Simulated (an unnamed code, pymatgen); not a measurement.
# Powder pattern of Sr2IrS4

Space group I4/mmm (no. 139), a = 4.6455 Å, c = 15.2002 Å.

| site | atom | x | y | z |
| --- | --- | --- | --- | --- |
| 2a | Ir | 0 | 0 | 0 |
| 4e | Sr | 0 | 0 | 0.3561 |
| 4e | S | 0 | 0 | 0.1635 |
| 4c | S | 0 | 1/2 | 0 |

The structure is made up (other elements in a known structure type) and was relaxed with DFT (PBE) in that symmetry; it need not be stable.

Q: Which lines appear with neutrons of λ = 2.0775 Å (absorption by Ir left out) between 0° and 85°, and how strong are they (lines of intensity 1 or more; no thermal factor)?

```tsv
2θ (°)	d (Å)	I	hkl
15.711	7.6001	39.9	002
27.044	4.4426	12.3	101
35.320	3.4241	98.3	103
36.870	3.2848	88.2	110
48.203	2.5438	44.1	105
48.413	2.5334	43.5	006
49.416	2.4851	20.3	114
53.130	2.3227	100.0	200
55.761	2.2213	15.3	202
60.615	2.0584	5.9	211
62.370	2.0061	46.8	116
65.421	1.9222	70.2	213
66.282	1.9000	13.9	008
74.544	1.7153	46.0	215
74.707	1.7121	91.2	206
78.332	1.6447	10.9	118
78.462	1.6424	57.7	220
80.639	1.6054	9.2	222
81.752	1.5873	6.8	109
84.798	1.5405	1.9	301
```

The strongest lines are 200 at 53.13°, 103 at 35.32° and 206 at 74.71°. These are simulated lines (pymatgen; kinematic powder neutron diffraction, constant wavelength, bound coherent scattering lengths of natural elements, Lorentz factor 1/(sin² θ cos θ), nuclear scattering alone).

Intensity goes as |F|² × multiplicity × Lorentz factor, with F = Σ b exp(−B s²) × Σ exp 2πi(hx + ky + lz) over the elements, s = sin θ/λ (b in fm):

| hkl | s (Å⁻¹) | Ir: b·T × phase sum | Sr: b·T × phase sum | S: b·T × phase sum | abs F | m | L | I |
| --- | --- | --- | --- | --- | --- | --- | --- | --- |
| 200 | 0.215 | 10.60 × (2.00) | 7.02 × (4.00) | 2.85 × (8.00) | 72.1 | 4 | 5.6 | 100.0 |
| 213 | 0.260 | 10.60 × (2.00) | 7.02 × (3.64) | 2.85 × (-3.99) | 35.4 | 16 | 4.1 | 70.2 |
| 105 | 0.197 | 10.60 × (2.00) | 7.02 × (0.76) | 2.85 × (1.64) | 31.2 | 8 | 6.6 | 44.1 |

For 200, |F| is 100 % of what all atoms in phase would give; for 105 it is 43 %.

What the underlying runs cost (Sr2IrS4), all on 4 threads of Arm Neoverse V2, shared host:

| program | run | level | atoms | k-mesh | cutoff | wall time |
| --- | --- | --- | --- | --- | --- | --- |
| pymatgen | neutron powder pattern | – | – | – | – | 1.1 s |
| unnamed code | cell relaxation | PBE | 7 | 8×8×8 | 420 eV | 25 s |

[Logs are printed without paths, hosts, clocks, repeated set-up lines and the standing remarks that a program may print on its own settings, such as how far it seeks lower states.]

[A formula made up here can match a known compound.]
